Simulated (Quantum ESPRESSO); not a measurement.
**CdSe (F-43m): modes at Γ and the response to a field**

Which modes does CdSe (F-43m) have at the zone centre?

Method: DFT LDA, scalar-relativistic, plane waves, GBRV ultrasoft pseudopotentials, in Quantum ESPRESSO 7.5.

## 1. Starting point

The structure is cubic, space group F-43m (No. 216). The conventional cell has a = 6.141 Å, b = 6.141 Å, c = 6.141 Å, α = 90.00°, β = 90.00°, γ = 90.00°. Cd has 4 Se at 2.66 Å nearest. Nearest to Se lie 4 Cd at 2.66 Å. Farther neighbours and most contacts between anions are not listed.

Coordinates:

```cif
data_structure
_symmetry_space_group_name_H-M 'P 1'
_symmetry_Int_Tables_number 1
_cell_length_a 4.3420
_cell_length_b 4.3420
_cell_length_c 4.3420
_cell_angle_alpha 60.000
_cell_angle_beta 60.000
_cell_angle_gamma 60.000
_cell_volume 57.88
loop_
_atom_site_label
_atom_site_type_symbol
_atom_site_fract_x
_atom_site_fract_y
_atom_site_fract_z
_atom_site_occupancy
Cd1 Cd 0.00000 0.00000 0.00000 1
Se2 Se 0.75000 0.75000 0.75000 1
```

## 2. A probe with smearing

A cheap run with smearing and empty bands tells whether the crystal has a gap, which decides between fixed occupations and smearing later on.

probe.in

```
&control
   calculation = 'scf'
   prefix = 'x'
   outdir = './tmp'
   pseudo_dir = './pseudo'
   tprnfor = .true.
   tstress = .true.
   verbosity = 'high'
/
&system
   ibrav = 0
   nat = 2
   ntyp = 2
   ecutwfc = 50.0
   ecutrho = 400.0
   occupations = 'smearing'
   smearing = 'gaussian'
   degauss = 0.01
/
&electrons
   conv_thr = 1.0d-07
   mixing_beta = 0.7
   electron_maxstep = 100
/
ATOMIC_SPECIES
 Cd    112.4140  Cd.upf
 Se     78.9710  Se.upf
CELL_PARAMETERS angstrom
    -3.070271200    0.000000000    3.070271200
     0.000000000    3.070271200    3.070271200
    -3.070271200    3.070271200    0.000000000
ATOMIC_POSITIONS crystal
 Cd     0.000000000   0.000000000   0.000000000
 Se     0.750000000   0.750000000   0.750000000
K_POINTS automatic
 6 6 6 0 0 0
```

Command:

```sh
OMP_NUM_THREADS=1 mpirun -n 4 pw.x -nk 4 -in probe.in > probe.out
```

The program printed:

```text
[banners, grids, parts of the stress and lines that vanish by symmetry left out]
Program PWSCF v.7.5
     Message from routine setup:
     using ibrav=0 with symmetry is DISCOURAGED, use correct ibrav instead
[...]
kinetic-energy cutoff     =      50.0000  Ry
     charge density cutoff     =     400.0000  Ry
     scf convergence threshold =      1.0E-07
[...]
Exchange-correlation= SLA  PZ   NOGX NOGC
                           (   1   1   0   0   0   0   0)
[...]
24 Sym. Ops. (no inversion) found
[...]
(     0          1          0      )
                  (     0          0          1      )
[...]
(  0.0000000  1.0000000  0.0000000 )
                  ( -0.0000000 -0.0000000  1.0000000 )
[...]
(     1          0         -1      )
                  (     0          0         -1      )
[...]
(  0.0000000  1.0000000  0.0000000 )
[...]
(    -1          0          1      )
                  (    -1          0          0      )
[...]
( -0.0000000 -0.0000000  1.0000000 )
                  (  0.0000000 -1.0000000 -0.0000000 )
[...]
number of k points=    16  Gaussian smearing, width (Ry)=  0.0100
[...]
End of self-consistent calculation
[...]
the Fermi energy is     4.8130 ev
!    total energy              =    -157.78449320 Ry
[...]
convergence has been achieved in   7 iterations
[...]
atom    1 type  1   force =     0.00000000    0.00000000    0.00000000
     atom    2 type  2   force =    -0.00000000   -0.00000000    0.00000000
[...]
Total force =     0.000000     Total SCF correction =     0.000000
[...]
total   stress  (Ry/bohr**3)                   (kbar)     P=      -32.98
[...]
XML data file, charge density, pseudopotentials, collected wavefunctions

   JOB DONE.
```

It took 4.7 s on 4 MPI ranks of Arm Neoverse V2, shared host; 18 s of CPU time.

This step gave:

| Quantity | Value |
| --- | --- |
| volume per atom | 28.94 Å³ |
| pressure | -3.298 GPa |
| gap on the k-mesh | 0.2426 eV |

A gap of 0.24 eV on this mesh is too small to trust, so smearing is kept; the start stands at -3.3 GPa.

## 3. Relaxing the cell and atoms

The relaxation runs at a cutoff a fifth above that of the response, since stress converges more slowly with the basis than frequencies do. Forces and stress are brought to rest with tight thresholds.

relax.in

```
&control
   calculation = 'vc-relax'
   prefix = 'x'
   outdir = './tmp'
   pseudo_dir = './pseudo'
   tprnfor = .true.
   tstress = .true.
   forc_conv_thr = 2.0d-05
   etot_conv_thr = 1.0d-07
   nstep = 40
/
&system
   ibrav = 0
   nat = 2
   ntyp = 2
   ecutwfc = 60
   ecutrho = 480.0
   occupations = 'smearing'
   smearing = 'gaussian'
   degauss = 0.002
/
&electrons
   conv_thr = 1.0d-11
   mixing_beta = 0.7
   electron_maxstep = 100
/
&ions
/
&cell
   press_conv_thr = 0.2
/
ATOMIC_SPECIES
 Cd    112.4140  Cd.upf
 Se     78.9710  Se.upf
CELL_PARAMETERS angstrom
    -3.070271200    0.000000000    3.070271200
     0.000000000    3.070271200    3.070271200
    -3.070271200    3.070271200    0.000000000
ATOMIC_POSITIONS crystal
 Cd     0.000000000   0.000000000   0.000000000
 Se     0.750000000   0.750000000   0.750000000
K_POINTS automatic
 10 10 10 0 0 0
```

Command:

```sh
OMP_NUM_THREADS=1 mpirun -n 4 pw.x -nk 4 -in relax.in > relax.out
```

The program printed:

```text
[banners, grids, parts of the stress and lines that vanish by symmetry left out]
[banner, memory and clock lines left out]
Program PWSCF v.7.5

[...]
kinetic-energy cutoff     =      60.0000  Ry
     charge density cutoff     =     480.0000  Ry
     scf convergence threshold =      1.0E-11
[...]
energy convergence thresh.=      1.0E-07
     force convergence thresh. =      2.0E-05
     press convergence thresh. =      2.0E-01
     Exchange-correlation= SLA  PZ   NOGX NOGC
                           (   1   1   0   0   0   0   0)
[...]
24 Sym. Ops. (no inversion) found
[...]
number of k points=    47  Gaussian smearing, width (Ry)=  0.0020
[...]
End of self-consistent calculation
[...]
the Fermi energy is     4.7771 ev
!    total energy              =    -157.78903865 Ry
[...]
convergence has been achieved in  12 iterations
[...]
atom    1 type  1   force =    -0.00000000    0.00000000   -0.00000000
     atom    2 type  2   force =     0.00000000   -0.00000000    0.00000000
     Total force =     0.000000     Total SCF correction =     0.000000
[...]
total   stress  (Ry/bohr**3)                   (kbar)     P=      -36.33
[...]
number of bfgs steps    =   0
[...]
CELL_PARAMETERS (angstrom)
[...]
ATOMIC_POSITIONS (crystal)
Cd              -0.0000000000       -0.0000000000        0.0000000000
Se               0.7500000000        0.7500000000        0.7500000000
[...]
New effective cutoffs (rho, wfc):  485.64   60.73
[...]
End of self-consistent calculation
[...]
the Fermi energy is     5.0196 ev
!    total energy              =    -157.79060433 Ry
[...]
convergence has been achieved in   7 iterations
[...]
atom    1 type  1   force =     0.00000000    0.00000000    0.00000000
     atom    2 type  2   force =     0.00000000    0.00000000    0.00000000
     Total force =     0.000000     Total SCF correction =     0.000000
[...]
total   stress  (Ry/bohr**3)                   (kbar)     P=      -27.72
[...]
number of bfgs steps    =   1
[...]
CELL_PARAMETERS (angstrom)
[...]
ATOMIC_POSITIONS (crystal)
Cd               0.0000000000        0.0000000000       -0.0000000000
Se               0.7500000000        0.7500000000        0.7500000000
[...]
New effective cutoffs (rho, wfc):  494.82   61.88
[...]
End of self-consistent calculation
[...]
the Fermi energy is     5.3476 ev
!    total energy              =    -157.79207782 Ry
[...]
convergence has been achieved in   9 iterations
[...]
atom    1 type  1   force =     0.00000000    0.00000000    0.00000000
     atom    2 type  2   force =     0.00000000    0.00000000    0.00000000
     Total force =     0.000000     Total SCF correction =     0.000000
[...]
total   stress  (Ry/bohr**3)                   (kbar)     P=      -12.99
[...]
number of bfgs steps    =   2
[...]
CELL_PARAMETERS (angstrom)
[...]
ATOMIC_POSITIONS (crystal)
[...]
New effective cutoffs (rho, wfc):  502.84   62.89
[...]
End of self-consistent calculation
[...]
the Fermi energy is     5.6752 ev
!    total energy              =    -157.79243042 Ry
[...]
convergence has been achieved in   8 iterations
[...]
atom    1 type  1   force =     0.00000000   -0.00000000    0.00000000
     atom    2 type  2   force =    -0.00000000    0.00000000   -0.00000000
     Total force =     0.000000     Total SCF correction =     0.000000
[...]
total   stress  (Ry/bohr**3)                   (kbar)     P=        1.38
[...]
number of bfgs steps    =   3
[...]
CELL_PARAMETERS (angstrom)
[...]
ATOMIC_POSITIONS (crystal)
[...]
New effective cutoffs (rho, wfc):  502.07   62.79
[...]
End of self-consistent calculation
[...]
the Fermi energy is     5.6438 ev
!    total energy              =    -157.79243573 Ry
[...]
convergence has been achieved in   7 iterations
[...]
atom    1 type  1   force =     0.00000000    0.00000000    0.00000000
     atom    2 type  2   force =     0.00000000    0.00000000    0.00000000
     Total force =     0.000000     Total SCF correction =     0.000000
[...]
total   stress  (Ry/bohr**3)                   (kbar)     P=       -0.06
[...]
number of bfgs steps    =   4
[...]
CELL_PARAMETERS (angstrom)
[...]
ATOMIC_POSITIONS (crystal)
[...]
New effective cutoffs (rho, wfc):  502.10   62.79
[...]
End of self-consistent calculation
[...]
the Fermi energy is     5.6450 ev
!    total energy              =    -157.79243573 Ry
[...]
convergence has been achieved in   5 iterations
[...]
atom    1 type  1   force =     0.00000000    0.00000000    0.00000000
     atom    2 type  2   force =    -0.00000000   -0.00000000   -0.00000000
     Total force =     0.000000     Total SCF correction =     0.000000
[...]
total   stress  (Ry/bohr**3)                   (kbar)     P=        0.00
[...]
bfgs converged in   6 scf cycles and   5 bfgs steps
[...]
End of BFGS Geometry Optimization
     Final enthalpy           =    -157.7924357338 Ry
     File ./tmp/x.bfgs deleted, as requested
[...]
CELL_PARAMETERS (angstrom)
[...]
ATOMIC_POSITIONS (crystal)
Cd               0.0000000000        0.0000000000       -0.0000000000
Se               0.7500000000        0.7500000000        0.7500000000
[...]
Final scf calculation at the relaxed structure.
[...]
kinetic-energy cutoff     =      60.0000  Ry
     charge density cutoff     =     480.0000  Ry
     scf convergence threshold =      1.0E-13
[...]
press convergence thresh. =      2.0E-01
     Exchange-correlation= SLA  PZ   NOGX NOGC
                           (   1   1   0   0   0   0   0)
[...]
24 Sym. Ops. (no inversion) found
[...]
number of k points=    47  Gaussian smearing, width (Ry)=  0.0020
[...]
End of self-consistent calculation
[...]
the Fermi energy is     5.6450 ev
!    total energy              =    -157.79148765 Ry
[...]
convergence has been achieved in  14 iterations
[...]
atom    1 type  1   force =    -0.00000000   -0.00000000   -0.00000000
     atom    2 type  2   force =     0.00000000    0.00000000    0.00000000
     Total force =     0.000000     Total SCF correction =     0.000000
[...]
total   stress  (Ry/bohr**3)                   (kbar)     P=       -1.55
[...]
XML data file, charge density, pseudopotentials, collected wavefunctions
```

Run time: 84 s. Hardware: 4 MPI ranks.

The steps of the relaxation:

```tsv
step	energy less that of the first step (eV)	largest force (eV/Å)	pressure (GPa)	volume (Å³)
1	0.0000	0.0000	-3.63	57.88
2	-0.0213	0.0000	-2.77	56.82
3	-0.0414	0.0000	-1.30	55.24
4	-0.0461	0.0000	0.14	53.93
5	-0.0462	0.0000	-0.01	54.05
6	-0.0462	0.0000	0.00	54.05
7	-0.0333	0.0000	-0.15	54.05
```

```tsv
conventional cell, symmetrised	before	after	change
a (Å)	6.141	6.002	-2.3 %
b (Å)	6.141	6.002	-2.3 %
c (Å)	6.141	6.002	-2.3 %
volume (Å³/atom)	28.94	27.02	-6.6 %
```

The relaxed structure:

```
CELL_PARAMETERS angstrom
-3.00087 0.00000 3.00087
0.00000 3.00087 3.00087
-3.00087 3.00087 0.00000
ATOMIC_POSITIONS crystal
Cd 0.00000 0.00000 0.00000
Se 0.75000 0.75000 0.75000
```

The last row of the table of steps is pw.x's closing run on a basis chosen anew for the final cell, so its energy can jump.

Numbers from this step:

* volume per atom: 27.02 Å³
* pressure: -0.155 GPa
* gap on the k-mesh: 0.3787 eV

The volume changes by -6.6 % from the cell with which this run began.

## 4. Relaxation

A variable-cell run keeps the plane waves of its start, so its end shows a stress on a fresh basis; a second run from that cell removes it.

relax.in: that of step 3 with these lines changed.

```diff
@@ -35,5 +35,5 @@
 CELL_PARAMETERS angstrom
-    -3.070271200    0.000000000    3.070271200
-     0.000000000    3.070271200    3.070271200
-    -3.070271200    3.070271200    0.000000000
+    -3.000868399    0.000000000    3.000868399
+     0.000000000    3.000868399    3.000868399
+    -3.000868399    3.000868399    0.000000000
 ATOMIC_POSITIONS crystal
```

The program printed:

```text
[banners, grids, parts of the stress and lines that vanish by symmetry left out]
[banner, memory and clock lines left out]
Program PWSCF v.7.5

[...]
kinetic-energy cutoff     =      60.0000  Ry
     charge density cutoff     =     480.0000  Ry
     scf convergence threshold =      1.0E-11
[...]
energy convergence thresh.=      1.0E-07
     force convergence thresh. =      2.0E-05
     press convergence thresh. =      2.0E-01
     Exchange-correlation= SLA  PZ   NOGX NOGC
                           (   1   1   0   0   0   0   0)
[...]
24 Sym. Ops. (no inversion) found
[...]
number of k points=    47  Gaussian smearing, width (Ry)=  0.0020
[...]
End of self-consistent calculation
[...]
the Fermi energy is     5.6450 ev
!    total energy              =    -157.79148765 Ry
[...]
convergence has been achieved in  13 iterations
[...]
atom    1 type  1   force =     0.00000000    0.00000000    0.00000000
     atom    2 type  2   force =     0.00000000   -0.00000000    0.00000000
     Total force =     0.000000     Total SCF correction =     0.000000
[...]
total   stress  (Ry/bohr**3)                   (kbar)     P=       -1.56
[...]
number of bfgs steps    =   0
[...]
CELL_PARAMETERS (angstrom)
[...]
ATOMIC_POSITIONS (crystal)
Cd              -0.0000000000        0.0000000000       -0.0000000000
Se               0.7500000000        0.7500000000        0.7500000000
[...]
New effective cutoffs (rho, wfc):  479.95   60.02
[...]
End of self-consistent calculation
[...]
the Fermi energy is     5.6559 ev
!    total energy              =    -157.79148992 Ry
[...]
convergence has been achieved in   5 iterations
[...]
atom    1 type  1   force =    -0.00000000    0.00000000    0.00000000
     atom    2 type  2   force =     0.00000000   -0.00000000   -0.00000000
     Total force =     0.000000     Total SCF correction =     0.000000
[...]
total   stress  (Ry/bohr**3)                   (kbar)     P=       -1.07
[...]
number of bfgs steps    =   1
[...]
CELL_PARAMETERS (angstrom)
[...]
ATOMIC_POSITIONS (crystal)
Cd               0.0000000000        0.0000000000       -0.0000000000
Se               0.7500000000        0.7500000000        0.7500000000
[...]
New effective cutoffs (rho, wfc):  480.33   60.07
[...]
End of self-consistent calculation
[...]
the Fermi energy is     5.6722 ev
!    total energy              =    -157.79149075 Ry
[...]
convergence has been achieved in   7 iterations
[...]
atom    1 type  1   force =     0.00000000   -0.00000000    0.00000000
     atom    2 type  2   force =    -0.00000000    0.00000000   -0.00000000
     Total force =     0.000000     Total SCF correction =     0.000000
[...]
total   stress  (Ry/bohr**3)                   (kbar)     P=       -0.33
[...]
number of bfgs steps    =   2
[...]
CELL_PARAMETERS (angstrom)
[...]
ATOMIC_POSITIONS (crystal)
[...]
New effective cutoffs (rho, wfc):  480.50   60.09
[...]
End of self-consistent calculation
[...]
the Fermi energy is     5.6795 ev
!    total energy              =    -157.79149096 Ry
[...]
convergence has been achieved in   6 iterations
[...]
atom    1 type  1   force =     0.00000000    0.00000000    0.00000000
     atom    2 type  2   force =    -0.00000000   -0.00000000    0.00000000
     Total force =     0.000000     Total SCF correction =     0.000000
[...]
total   stress  (Ry/bohr**3)                   (kbar)     P=        0.00
[...]
number of bfgs steps    =   3
[...]
small trust_radius: resetting bfgs history
[...]
CELL_PARAMETERS (angstrom)
[...]
ATOMIC_POSITIONS (crystal)
[...]
New effective cutoffs (rho, wfc):  480.50   60.09
[...]
End of self-consistent calculation
[...]
the Fermi energy is     5.6795 ev
!    total energy              =    -157.79149096 Ry
[...]
convergence has been achieved in   1 iterations
[...]
atom    1 type  1   force =     0.00000000   -0.00000000    0.00000000
     atom    2 type  2   force =    -0.00000000   -0.00000000   -0.00000000
     Total force =     0.000000     Total SCF correction =     0.000000
[...]
total   stress  (Ry/bohr**3)                   (kbar)     P=       -0.00
[...]
bfgs converged in   5 scf cycles and   4 bfgs steps
[...]
End of BFGS Geometry Optimization
     Final enthalpy           =    -157.7914909633 Ry
     File ./tmp/x.bfgs deleted, as requested
[...]
CELL_PARAMETERS (angstrom)
[...]
ATOMIC_POSITIONS (crystal)
Cd               0.0000000000        0.0000000000       -0.0000000000
Se               0.7500000000        0.7500000000        0.7500000000
[...]
Final scf calculation at the relaxed structure.
[...]
kinetic-energy cutoff     =      60.0000  Ry
     charge density cutoff     =     480.0000  Ry
     scf convergence threshold =      1.0E-13
[...]
press convergence thresh. =      2.0E-01
     Exchange-correlation= SLA  PZ   NOGX NOGC
                           (   1   1   0   0   0   0   0)
[...]
24 Sym. Ops. (no inversion) found
[...]
number of k points=    47  Gaussian smearing, width (Ry)=  0.0020
[...]
End of self-consistent calculation
[...]
the Fermi energy is     5.6795 ev
!    total energy              =    -157.79145189 Ry
[...]
convergence has been achieved in  14 iterations
[...]
atom    1 type  1   force =     0.00000000    0.00000000    0.00000000
     atom    2 type  2   force =    -0.00000000   -0.00000000   -0.00000000
     Total force =     0.000000     Total SCF correction =     0.000000
[...]
total   stress  (Ry/bohr**3)                   (kbar)     P=       -0.04
[...]
XML data file, charge density, pseudopotentials, collected wavefunctions
```

The job ended after 51 s (4 MPI ranks).

The steps of the relaxation:

```tsv
step	energy less that of the first step (eV)	largest force (eV/Å)	pressure (GPa)	volume (Å³)
1	0.0000	0.0000	-0.16	54.05
2	0.0000	0.0000	-0.11	54.00
3	0.0000	0.0000	-0.03	53.94
4	0.0000	0.0000	0.00	53.91
5	0.0000	0.0000	0.00	53.91
6	0.0005	0.0000	0.00	53.91
```

```tsv
conventional cell, symmetrised	before	after	change
a (Å)	6.002	5.997	-0.1 %
b (Å)	6.002	5.997	-0.1 %
c (Å)	6.002	5.997	-0.1 %
volume (Å³/atom)	27.02	26.96	-0.3 %
```

The relaxed structure:

```
CELL_PARAMETERS angstrom
-2.99835 0.00000 2.99835
0.00000 2.99835 2.99835
-2.99835 2.99835 0.00000
ATOMIC_POSITIONS crystal
Cd 0.00000 0.00000 0.00000
Se 0.75000 0.75000 0.75000
```

The last row of the table of steps is pw.x's closing run on a basis chosen anew for the final cell, so its energy can jump.

Read from the output:

| Property | Result |
| --- | --- |
| volume per atom | 26.96 Å³ |
| pressure | -0.004 GPa |
| gap on the k-mesh | 0.3836 eV |

The volume changes by -0.3 % from the cell with which this run began.

## 5. Ground state

The response is built on this ground state, so it is converged far tighter than an energy would need. Smearing stays on, as the first look found no gap above 0.3 eV.

scf.in

```
&control
   calculation = 'scf'
   prefix = 'x'
   outdir = './tmp'
   pseudo_dir = './pseudo'
   tprnfor = .true.
   tstress = .true.
/
&system
   ibrav = 0
   nat = 2
   ntyp = 2
   ecutwfc = 50.0
   ecutrho = 400.0
   occupations = 'smearing'
   smearing = 'gaussian'
   degauss = 0.002
/
&electrons
   conv_thr = 1.0d-12
   mixing_beta = 0.7
   electron_maxstep = 100
/
ATOMIC_SPECIES
 Cd    112.4140  Cd.upf
 Se     78.9710  Se.upf
CELL_PARAMETERS angstrom
    -2.998348804    0.000000000    2.998348804
     0.000000000    2.998348804    2.998348804
    -2.998348804    2.998348804    0.000000000
ATOMIC_POSITIONS crystal
 Cd     0.000000000   0.000000000   0.000000000
 Se     0.750000000   0.750000000   0.750000000
K_POINTS automatic
 12 12 12 0 0 0
```

Command:

```sh
OMP_NUM_THREADS=1 mpirun -n 4 pw.x -nk 4 -in scf.in > scf.out
```

The program printed:

```text
[banners, grids, parts of the stress and lines that vanish by symmetry left out]
[banner, memory and clock lines left out]
Program PWSCF v.7.5

[...]
kinetic-energy cutoff     =      50.0000  Ry
     charge density cutoff     =     400.0000  Ry
     scf convergence threshold =      1.0E-12
[...]
Exchange-correlation= SLA  PZ   NOGX NOGC
                           (   1   1   0   0   0   0   0)
[...]
24 Sym. Ops. (no inversion) found
[...]
number of k points=    72  Gaussian smearing, width (Ry)=  0.0020
[...]
End of self-consistent calculation
[...]
the Fermi energy is     5.6790 ev
!    total energy              =    -157.78734788 Ry
[...]
convergence has been achieved in  13 iterations
[...]
atom    1 type  1   force =    -0.00000000    0.00000000    0.00000000
     atom    2 type  2   force =     0.00000000    0.00000000    0.00000000
     Total force =     0.000000     Total SCF correction =     0.000000
[...]
total   stress  (Ry/bohr**3)                   (kbar)     P=        2.68
[...]
XML data file, charge density, pseudopotentials, collected wavefunctions
```

Elapsed: 17 s, on 4 MPI ranks.

Read from the output:

```
pressure          : 0.268 GPa
gap on the k-mesh : 0.3827 eV
```

The cell stands at 0.27 GPa, close enough for stiff modes, while soft ones can move.

[end of part 1 of 2]

[Host names and launcher messages were left out of these logs when they were recorded.]

[Logs are printed without paths, hosts, clocks, repeated set-up lines and the standing remarks that a program may print on its own settings, such as how far it seeks lower states.]

[Hosts, paths, dates, database ids (printed as entryN), source tags and the programs' standing remarks are cut or masked in the printed files.]
